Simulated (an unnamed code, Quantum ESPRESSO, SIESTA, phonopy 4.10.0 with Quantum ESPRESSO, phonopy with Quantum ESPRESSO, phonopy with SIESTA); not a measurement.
**NaMo (Pm-3m): frozen phonons in the unit cell**

Aim: the zone-centre modes of NaMo (Pm-3m) from the forces on displaced atoms, in more than one program.

Calculated with Quantum ESPRESSO 7.5; DFT PBEsol, plane waves, GBRV ultrasoft pseudopotentials (first level).

The structure was built from a prototype and need not be the compound's stable phase.

## 1. Set-up

The structure is cubic, space group Pm-3m (No. 221). Conventional cell: a = 3.683 Å, b = 3.683 Å, c = 3.683 Å, α = 90.00°, β = 90.00°, γ = 90.00°. Mo has 8 Na at 3.19 Å nearest. Nearest to Na lie 8 Mo at 3.19 Å. Farther neighbours are not listed.

## 2. A probe with smearing

A cheap run with smearing and empty bands tells whether the crystal has a gap, which sets the smearing width and the k meshes later on.

This step: DFT PBEsol, scalar-relativistic, plane waves, PAW; PAW set soft_1 (unnamed code).

File input.yaml:

```yaml
crystal:
  lattice:
    - [3.68329454, 0.0, 0.0]
    - [0.0, 3.68329454, 0.0]
    - [0.0, 0.0, 3.68329454]
  atoms:
    - { symbol: Mo, position: [0.0, 0.0, 0.0] }
    - { symbol: Na, position: [0.5, 0.5, 0.5] }
kpoints:
  mp_grid: { grid: [6, 6, 6] }
hamiltonian:
  xc: pbesol
  pseudopotentials: { kind: paw, paw: { folder: soft_1 }, xc_functional: pbe }
scf:
  occupations: { method: gaussian, width: 0.1 }
output:
  forces: true
  stress: true
  eigenvalues: true
```

On the command line:

```console
dft run input.yaml --threads 4 --pin off --max-ram 9216MiB --backend cpu --events-out ev --progress --plain --runs-dir out
```

Numbers of over 12 decimals in the logs are rounded to 6 here.

Log:

```text
Engine: dft, aarch64-unknown-linux-gnu
Pseudopotentials: kind: paw
Pseudopotential: Mo, paw, valence charge 14, recommended cutoff 420 eV (normal), soft_1/Mo.paw
Pseudopotential: Na, paw, valence charge 9, recommended cutoff 420 eV (normal), soft_1/Na.paw
Functional definition: PBEsol
  exchange = pbesol_x
  correlation = pbesol_c
Crystal: 2 atoms, lattice volume = 49.970 Å³
Basis set: ecut = 420 eV, 949 PW (Γ), exchange–correlation on 50×50×50 points (8 copies of the dense FFT grid, shifted against one another)
Bands: 16, of which v1, the nominal top of the filled ones, is band 12 counted from 1 (11 counted from 0)
Symmetry: 48 space group operations
Space group: Pm-3m (ITA 221), of the structure as read, at distance tolerance 3.7e-5 Å
k-points: 20 of 216
Non-local potential: Mo, projectors of the file, l = 0: 3, l = 1: 2, l = 2: 2, l = 3: 1
Non-local potential: Na, projectors of the file, l = 0: 3, l = 1: 2, l = 2: 1
[...]
E_ewald      = -1931.304571
  E_core_change = 0.263994  (= ΣΔE_core)
  E_smearing   = -0.025082  (= −TS)
  E_closure    = 0.000000  (closes the sum)
  Σ components = -6368.466806   (vs F -6368.466806, Δ=0.00e0)
--- Forces (eV/Å), atoms counted from 1 ---
  atom   1  Mo    -0.00000000     0.00000000    -0.00000000
  atom   2  Na    -0.00000000     0.00000000    -0.00000000
  max |Σ_I F_I| component: 7.63e-30 eV/Å
--- Stress (GPa, compression-positive) ---
      -12.086224       0.000000       0.000000
        0.000000     -12.086224       0.000000
        0.000000       0.000000     -12.086224
  P = ⅓ Tr σ = -12.0862 GPa (-120.862 kbar)
--- Band table (eV; the first three rows and the last of 20) ---
  k-point 0: bands = [... 8 lower, 2.6672, 5.6554, 5.6554, 7.5752, 7.5752, 7.5752, 13.9577, 13.9577]
  k-point 1: bands = [... 8 lower, 3.0127, 5.7263, 5.8147, 7.3824, 7.3824, 7.5959, 12.1468, 14.4189]
  k-point 2: bands = [... 8 lower, 3.9036, 5.8760, 6.1355, 7.0433, 7.0433, 7.6378, 9.8505, 15.4412]
  k-point 19: bands = [... 8 lower, 5.7366, 5.7366, 5.7366, 8.2523, 8.2523, 10.6046, 10.6046, 10.6046]
[key lines of the parts left out:]
SCF converged after 7 iterations
Free energy (F): -6368.466806 eV
Fermi energy:    6.919717 eV
```

Elapsed: 0.42 s, on 4 threads of Arm Neoverse V2, shared host; peak memory 0.29 GiB; 1.1 s of CPU time.

Worked out from the results:

```yaml
pressure: -12.09 GPa
volume_per_atom: 24.98 Å³
gap_on_the_k_mesh: 0 eV
```

No gap opens on this mesh, so smearing is kept; the start stands at -12 GPa.

## 3. Relaxing the cell, Quantum ESPRESSO PBEsol

A level has its own equilibrium cell, which is sought here; levels that aren't relaxed below take the first one's cell. Plane waves with GBRV ultrasoft potentials: the basis doesn't move with the atoms and converges with the cutoff.

This step: DFT PBEsol, plane waves, GBRV ultrasoft pseudopotentials (Quantum ESPRESSO 7.5).

File relax.py:

```python
import os
import numpy as np
from ase.io import read, write
from ase.calculators.espresso import Espresso, EspressoProfile
from ase.constraints import FixSymmetry
from ase.optimize import BFGS
from ase.filters import FrechetCellFilter

def calculator(label):
    return Espresso(profile=EspressoProfile(command='mpirun -n 4 pw.x -nk 4', pseudo_dir=os.path.abspath('pseudo')), directory=label,
                    pseudopotentials={'Mo': 'Mo.upf', 'Na': 'Na.upf'}, kpts=(12, 12, 12),
                    input_data=dict(ecutwfc=61.0, ecutrho=366.0, occupations='smearing', smearing='fd', degauss=0.00735, conv_thr=1e-10,
                                    mixing_beta=0.7, electron_maxstep=200, tprnfor=True, tstress=True, disk_io='none'))

atoms = read('POSCAR')
atoms.set_constraint(FixSymmetry(atoms, symprec=1e-3))
atoms.calc = calculator('relax')
opt = BFGS(FrechetCellFilter(atoms), trajectory='relax.traj')
if not opt.run(fmax=0.002, steps=80):
    raise RuntimeError('relaxation not converged')
print('cell', atoms.cell.cellpar().round(4), 'volume per atom', round(atoms.get_volume() / len(atoms), 4))
```

File POSCAR:

```
Mo Na
 1.0000000000000000
     3.6832945399999999    0.0000000000000000    0.0000000000000000
     0.0000000000000000    3.6832945399999999    0.0000000000000000
     0.0000000000000000    0.0000000000000000    3.6832945399999999
 Mo  Na 
   1   1
Direct
  0.0000000000000000  0.0000000000000000  0.0000000000000000
  0.4999999999999999  0.4999999999999999  0.4999999999999999
```

On the command line:

```console
python relax.py
```

Log:

```text
[clock times left out]
Step          Energy          fmax
BFGS:    0    -3185.759840        1.829570
BFGS:    1    -3185.898526        1.708099
BFGS:    2    -3186.492701        0.032813
BFGS:    3    -3186.492791        0.015758
BFGS:    4    -3186.492813        0.000000
cell [ 3.2852  3.2852  3.2852 90.     90.     90.    ] volume per atom 17.7272
```

The steps of the relaxation:

| step | energy less that of the first step (eV) | volume (Å³) |
| --- | --- | --- |
| 1 | 0.0000 | 49.97 |
| 2 | -0.1387 | 48.05 |
| 3 | -0.7329 | 35.60 |
| 4 | -0.7330 | 35.39 |
| 5 | -0.7330 | 35.45 |

| conventional cell, symmetrised | before | after | change |
| --- | --- | --- | --- |
| a (Å) | 3.683 | 3.285 | -10.8 % |
| b (Å) | 3.683 | 3.285 | -10.8 % |
| c (Å) | 3.683 | 3.285 | -10.8 % |
| volume (Å³/atom) | 24.98 | 17.73 | -29.0 % |

Final coordinates:

```cif
data_structure
_symmetry_space_group_name_H-M 'P 1'
_symmetry_Int_Tables_number 1
_cell_length_a 3.2852
_cell_length_b 3.2852
_cell_length_c 3.2852
_cell_angle_alpha 90.000
_cell_angle_beta 90.000
_cell_angle_gamma 90.000
_cell_volume 35.45
loop_
_atom_site_label
_atom_site_type_symbol
_atom_site_fract_x
_atom_site_fract_y
_atom_site_fract_z
_atom_site_occupancy
Mo1 Mo 0.00000 0.00000 0.00000 1
Na2 Na 0.50000 0.50000 0.50000 1
```

Worked out from the results:

```yaml
volume_per_atom: 17.73 Å³
```

The cutoff is raised for this step, since the stress converges more slowly than the forces and a low one would shrink the cell.

## 4. Forces on displaced atoms, Quantum ESPRESSO PBEsol (own cell)

At the zone centre all cells move alike, so single atoms of the unit cell are moved, by 0.01 Å along the few directions that symmetry leaves unlike.

File forces.py:

```python
import os
import numpy as np
from ase.io import read, write
from ase.calculators.espresso import Espresso, EspressoProfile
from glob import glob

def calculator(label):
    return Espresso(profile=EspressoProfile(command='mpirun -n 4 pw.x -nk 4', pseudo_dir=os.path.abspath('pseudo')), directory=label,
                    pseudopotentials={'Mo': 'Mo.upf', 'Na': 'Na.upf'}, kpts=(12, 12, 12),
                    input_data=dict(ecutwfc=45.0, ecutrho=270.0, occupations='smearing', smearing='fd', degauss=0.00735, conv_thr=1e-10,
                                    mixing_beta=0.7, electron_maxstep=200, tprnfor=True, tstress=False, disk_io='none'))

forces = []
for name in sorted(glob('POSCAR-*')):
    atoms = read(name, format='vasp')
    atoms.calc = calculator(name.replace('POSCAR', 'disp'))
    forces.append(atoms.get_forces())
    print(name, 'energy', round(atoms.get_potential_energy(), 6), 'eV  largest force', round(float(abs(forces[-1]).max()), 5), 'eV/A', flush=True)
np.save('forces.npy', np.array(forces))
```

File POSCAR:

```
Mo Na
 1.0000000000000000
     3.2851623000000001    0.0000000000000000    0.0000000000000000
     0.0000000000000000    3.2851623000000001    0.0000000000000000
     0.0000000000000000    0.0000000000000000    3.2851623000000001
 Mo  Na 
   1   1
Direct
  0.0000000000000000  0.0000000000000000  0.0000000000000000
  0.5000000000000000  0.5000000000000000  0.5000000000000000
```

File displace.py:

```python
import phonopy
from phonopy.interface.calculator import read_crystal_structure, write_supercells_with_displacements

cell, info = read_crystal_structure('POSCAR', interface_mode='vasp')
ph = phonopy.Phonopy(cell, supercell_matrix=[1, 1, 1], primitive_matrix='P')
ph.generate_displacements(distance=0.01)
write_supercells_with_displacements('vasp', ph.supercell, ph.supercells_with_displacements)
ph.save('phonopy_disp.yaml')
print(len(ph.supercells_with_displacements), 'displaced supercells of', len(ph.supercell), 'atoms')
```

On the command line:

```console
python displace.py
python forces.py
```

Log:

```text
POSCAR-001 energy -3186.481759 eV  largest force 0.05421 eV/A
POSCAR-002 energy -3186.481759 eV  largest force 0.05416 eV/A
```

The largest force component is 0.054 eV/Å. The forces are taken at 45 Ry, well under the cutoff of the relaxation, so they carry a larger basis error.

## 5. From forces to phonons, Quantum ESPRESSO PBEsol (own cell)

Forces over shifts give the constants, symmetry fills in the rest, and the drift of the forces is removed so that the acoustic modes vanish at Γ.

File phonons.py:

```python
import numpy as np
import phonopy

ph = phonopy.load('phonopy_disp.yaml', produce_fc=False, is_nac=False)
f = np.load('forces.npy')
ph.forces = f - f.mean(axis=1, keepdims=True)
ph.produce_force_constants()
ph.symmetrize_force_constants()
ph.run_qpoints([[0, 0, 0]])
print('THz', np.round(ph.qpoints.frequencies[0], 3))
ph.set_irreps([0, 0, 0], degeneracy_tolerance=0.05)
ph.show_irreps()
```

On the command line:

```console
python phonons.py
```

Log:

```text
THz [0.   0.   0.   8.45 8.45 8.45]

-------------------------------
  Irreducible representations
-------------------------------
q-point: [0. 0. 0.]
Point group: m-3m
Point group at q-point: m-3m

Original rotation matrices:

     1         2         3         4         5         6
 --------  --------  --------  --------  --------  --------
  1  0  0  -1  0  0   0 -1  0   0  1  0  -1  0  0   1  0  0
  0  1  0   0 -1  0   1  0  0  -1  0  0   0 -1  0   0  1  0
  0  0  1   0  0 -1   0  0  1   0  0 -1   0  0  1   0  0 -1

     7         8         9        10        11        12
 --------  --------  --------  --------  --------  --------
  0  1  0   0 -1  0   1  0  0  -1  0  0   0 -1  0   0  1  0
 -1  0  0   1  0  0   0 -1  0   0  1  0  -1  0  0   1  0  0
  0  0  1   0  0 -1   0  0 -1   0  0  1   0  0 -1   0  0  1

    13        14        15        16        17        18
 --------  --------  --------  --------  --------  --------
 -1  0  0   1  0  0   0  1  0   0 -1  0   0  0  1   0  0 -1
  0  1  0   0 -1  0   1  0  0  -1  0  0   1  0  0  -1  0  0
  0  0 -1   0  0  1   0  0 -1   0  0  1   0  1  0   0 -1  0

    19        20        21        22        23        24
 --------  --------  --------  --------  --------  --------
  0  0  1   0  0 -1   0  0  1   0  0 -1   0  0  1   0  0 -1
  0 -1  0   0  1  0  -1  0  0   1  0  0   0  1  0   0 -1  0
  1  0  0  -1  0  0   0 -1  0   0  1  0  -1  0  0   1  0  0

    25        26        27        28        29        30
 --------  --------  --------  --------  --------  --------
  0  0 -1   0  0  1   0  0 -1   0  0  1   0  0 -1   0  0  1
  1  0  0  -1  0  0   0 -1  0   0  1  0  -1  0  0   1  0  0
  0 -1  0   0  1  0  -1  0  0   1  0  0   0  1  0   0 -1  0

    31        32        33        34        35        36
 --------  --------  --------  --------  --------  --------
  0  0 -1   0  0  1   0  1  0   0 -1  0   1  0  0  -1  0  0
[...]
37        38        39        40        41        42
 --------  --------  --------  --------  --------  --------
[...]
43        44        45        46        47        48
 --------  --------  --------  --------  --------  --------
[...]
Transformation matrix:

 1.000  0.000  0.000
 0.000  1.000  0.000
 0.000  0.000  1.000

Rotation matrices after transformation matrix:

     E         i        C4        S4       C4^2       sgh
 --------  --------  --------  --------  --------  --------
[...]
C4        S4       C4^2       sgh       C2        sgd
 --------  --------  --------  --------  --------  --------
[...]
C4^2       sgh       C2        sgd       C3        S6
 --------  --------  --------  --------  --------  --------
[...]
C2        sgd       C3        S6        C4        S4
 --------  --------  --------  --------  --------  --------
[...]
C3        S6        C2        sgd       C3        S6
 --------  --------  --------  --------  --------  --------
[...]
C4        S4        C3        S6        C4        S4
 --------  --------  --------  --------  --------  --------
[...]
0  1  0   0 -1  0   0  0  1   0  0 -1   0  0  1   0  0 -1
  1  0  0  -1  0  0   1  0  0  -1  0  0   0 -1  0   0  1  0

    C3        S6        C2        sgd       C3        S6
 --------  --------  --------  --------  --------  --------
  0 -1  0   0  1  0  -1  0  0   1  0  0   0 -1  0   0  1  0
  0  0  1   0  0 -1   0  0  1   0  0 -1   0  0 -1   0  0  1
 -1  0  0   1  0  0   0  1  0   0 -1  0   1  0  0  -1  0  0

    C2        sgd       C3        S6        C4        S4
 --------  --------  --------  --------  --------  --------
 -1  0  0   1  0  0   0  1  0   0 -1  0   1  0  0  -1  0  0
  0  0 -1   0  0  1   0  0 -1   0  0  1   0  0 -1   0  0  1
  0 -1  0   0  1  0  -1  0  0   1  0  0   0  1  0   0 -1  0

Character table:

  1 (  -0.000): T1u
    ( 3,   0.0) ( 3, 180.0) ( 1,   0.0) ( 1, 180.0) ( 1, 180.0) ( 1,   0.0)
    ( 1,   0.0) ( 1, 180.0) ( 1, 180.0) ( 1,   0.0) ( 1, 180.0) ( 1,   0.0)
    ( 1, 180.0) ( 1,   0.0) ( 1, 180.0) ( 1,   0.0) ( 0,   0.0) ( 0,   0.0)
    ( 1, 180.0) ( 1,   0.0) ( 0,   0.0) ( 0,   0.0) ( 1,   0.0) ( 1, 180.0)
    ( 0,   0.0) ( 0,   0.0) ( 1, 180.0) ( 1,   0.0) ( 0,   0.0) ( 0,   0.0)
    ( 1,   0.0) ( 1, 180.0) ( 0,   0.0) ( 0,   0.0) ( 1,   0.0) ( 1, 180.0)
    ( 0,   0.0) ( 0,   0.0) ( 1, 180.0) ( 1,   0.0) ( 0,   0.0) ( 0,   0.0)
    ( 1, 180.0) ( 1,   0.0) ( 0,   0.0) ( 0,   0.0) ( 1,   0.0) ( 1, 180.0)

  4 (   8.450): T1u
    ( 3,   0.0) ( 3, 180.0) ( 1,   0.0) ( 1, 180.0) ( 1, 180.0) ( 1,   0.0)
    ( 1,   0.0) ( 1, 180.0) ( 1, 180.0) ( 1,   0.0) ( 1, 180.0) ( 1,   0.0)
    ( 1, 180.0) ( 1,   0.0) ( 1, 180.0) ( 1,   0.0) ( 0,   0.0) ( 0,   0.0)
    ( 1, 180.0) ( 1,   0.0) ( 0,   0.0) ( 0,   0.0) ( 1,   0.0) ( 1, 180.0)
    ( 0,   0.0) ( 0,   0.0) ( 1, 180.0) ( 1,   0.0) ( 0,   0.0) ( 0,   0.0)
    ( 1,   0.0) ( 1, 180.0) ( 0,   0.0) ( 0,   0.0) ( 1,   0.0) ( 1, 180.0)
    ( 0,   0.0) ( 0,   0.0) ( 1, 180.0) ( 1,   0.0) ( 0,   0.0) ( 0,   0.0)
    ( 1, 180.0) ( 1,   0.0) ( 0,   0.0) ( 0,   0.0) ( 1,   0.0) ( 1, 180.0)
```

Worked out from the results:

```yaml
highest_optical_zone_centre_mode_no_lo_to_term: 281.9 cm⁻¹
lowest_optical_zone_centre_mode: 281.9 cm⁻¹
```

No LO-TO term; unit eigenvectors of the mass-weighted matrix. The modes at Γ (shares of kinetic energy by element, %):

```
mode  frequency (cm⁻¹)  symmetry  Mo %  Na %
   1               0.0       T1u    81    19
   2               0.0       T1u    81    19
   3               0.0       T1u    81    19
   4             281.9       T1u    19    81
   5             281.9       T1u    19    81
   6             281.9       T1u    19    81
```

Displacements in mode 6 (281.9 cm⁻¹), the largest set to 1:
```
Mo1  0.00  0.00 -0.24
Na2  0.00  0.00  1.00
```

The lowest optical mode at Γ lies at 282 cm⁻¹.

## 6. Relaxing the cell, SIESTA PBEsol DZP

A level has its own equilibrium cell, which is sought here; levels that aren't relaxed below take the first one's cell. Strictly confined atomic orbitals (DZP) keep the basis small; forces then carry an error of the basis and a ripple from the real-space grid.

This step: DFT PBEsol, numerical atomic orbitals (DZP), PseudoDojo norm-conserving pseudopotentials converted to PSML (SIESTA 5.4.2).

File relax.py:

```python
import os
import numpy as np
from ase.io import read, write
from ase.units import Rydberg
from ase.calculators.siesta import Siesta
from ase.calculators.siesta.parameters import Species
from ase.constraints import FixSymmetry
from ase.optimize import BFGS
from ase.filters import FrechetCellFilter

def calculator(label):
    return Siesta(label='siesta', directory=label, command='mpirun -n 4 siesta < PREFIX.fdf > PREFIX.out', xc='PBEsol', basis_set='DZP',
                  energy_shift=0.002 * Rydberg, mesh_cutoff=800 * Rydberg, spin='non-polarized', pseudo_path=os.path.abspath('pseudo'), symlink_pseudos=True,
                  species=[Species(symbol=e, basis_set='DZP', pseudopotential=e + '.psml') for e in ['Mo', 'Na']],
                  fdf_arguments={'kgrid.MonkhorstPack': ['12 0 0 0.0', '0 12 0 0.0', '0 0 12 0.0'], 'SCF.DM.Tolerance': 1e-6, 'MaxSCFIterations': 200, 'SCF.MustConverge': True,
                                 'ElectronicTemperature': '0.1 eV', 'SCF.Mixer.Weight': 0.2, 'SCF.Mixer.History': 8, 'Diag.ParallelOverK': True,
                                 'Grid.CellSampling': ['0.5 0.5 0.0', '0.5 0.0 0.5', '0.0 0.5 0.5']})

atoms = read('POSCAR')
atoms.set_constraint(FixSymmetry(atoms, symprec=1e-3))
atoms.calc = calculator('relax')
opt = BFGS(FrechetCellFilter(atoms), trajectory='relax.traj')
if not opt.run(fmax=0.002, steps=80):
    raise RuntimeError('relaxation not converged')
print('cell', atoms.cell.cellpar().round(4), 'volume per atom', round(atoms.get_volume() / len(atoms), 4))
```

POSCAR is that of step 4.

On the command line:

```console
python relax.py
```

Log:

```text
[clock times left out]
Step          Energy          fmax
BFGS:    0    -3149.509814        0.073117
BFGS:    1    -3149.510023        0.060606
BFGS:    2    -3149.510482        0.000503
cell [ 3.2952  3.2952  3.2952 90.     90.     90.    ] volume per atom 17.8903
```

Step by step:

```csv
step,energy less that of the first step (eV),volume (Å³)
1,0.0000,35.45
2,-0.0002,35.51
3,-0.0007,35.78
```

```
conventional cell, symmetrised  before  after  change
                         a (Å)   3.285  3.295  +0.3 %
                         b (Å)   3.285  3.295  +0.3 %
                         c (Å)   3.285  3.295  +0.3 %
              volume (Å³/atom)   17.73  17.89  +0.9 %
```

The relaxed structure:

```xyz
2
Lattice="3.2952 0.0000 0.0000 0.0000 3.2952 0.0000 0.0000 0.0000 3.2952" Properties=species:S:1:pos:R:3 pbc="T T T"
Mo    0.0000    0.0000    0.0000
Na    1.6476    1.6476    1.6476
```

Numbers from this step:

* volume per atom: 17.89 Å³

Its volume is 0.9 % above that of the first level.

## 7. Forces on displaced atoms, SIESTA PBEsol DZP (own cell)

File forces.py:

```python
import os
import numpy as np
from ase.io import read, write
from ase.units import Rydberg
from ase.calculators.siesta import Siesta
from ase.calculators.siesta.parameters import Species
from glob import glob

def calculator(label):
    return Siesta(label='siesta', directory=label, command='mpirun -n 4 siesta < PREFIX.fdf > PREFIX.out', xc='PBEsol', basis_set='DZP',
                  energy_shift=0.002 * Rydberg, mesh_cutoff=800 * Rydberg, spin='non-polarized', pseudo_path=os.path.abspath('pseudo'), symlink_pseudos=True,
                  species=[Species(symbol=e, basis_set='DZP', pseudopotential=e + '.psml') for e in ['Mo', 'Na']],
                  fdf_arguments={'kgrid.MonkhorstPack': ['12 0 0 0.0', '0 12 0 0.0', '0 0 12 0.0'], 'SCF.DM.Tolerance': 1e-6, 'MaxSCFIterations': 200, 'SCF.MustConverge': True,
                                 'ElectronicTemperature': '0.1 eV', 'SCF.Mixer.Weight': 0.2, 'SCF.Mixer.History': 8, 'Diag.ParallelOverK': True,
                                 'Grid.CellSampling': ['0.5 0.5 0.0', '0.5 0.0 0.5', '0.0 0.5 0.5']})

forces = []
for name in sorted(glob('POSCAR-*')):
    atoms = read(name, format='vasp')
    atoms.calc = calculator(name.replace('POSCAR', 'disp'))
    forces.append(atoms.get_forces())
    print(name, 'energy', round(atoms.get_potential_energy(), 6), 'eV  largest force', round(float(abs(forces[-1]).max()), 5), 'eV/A', flush=True)
np.save('forces.npy', np.array(forces))
```

File POSCAR:

```
Mo Na
 1.0000000000000000
     3.2952045000000001    0.0000000000000000    0.0000000000000000
     0.0000000000000000    3.2952045000000001    0.0000000000000000
     0.0000000000000000    0.0000000000000000    3.2952045000000001
 Mo  Na 
   1   1
Direct
  0.0000000000000000  0.0000000000000000  0.0000000000000000
  0.5000000000000000  0.5000000000000000  0.5000000000000000
```

displace.py is that of step 4.

On the command line:

```console
python displace.py
python forces.py
```

Log:

```text
POSCAR-001 energy -3149.407484 eV  largest force 0.05513 eV/A
POSCAR-002 energy -3149.407487 eV  largest force 0.05496 eV/A
```

Worked out from the results:

```yaml
net_force_left_over_by_displaced_cell: 1.70e-4, 1.70e-4 eV/Å
```

The largest force component is 0.055 eV/Å.

(Continued in part 2 of 2.)

[Host names and launcher messages were left out of these logs when they were recorded.]

[Logs are printed without paths, hosts, clocks, repeated set-up lines and the standing remarks that a program may print on its own settings, such as how far it seeks lower states.]

[Hosts, paths, dates, database ids (printed as entryN), source tags and the programs' standing remarks are cut or masked in the printed files.]
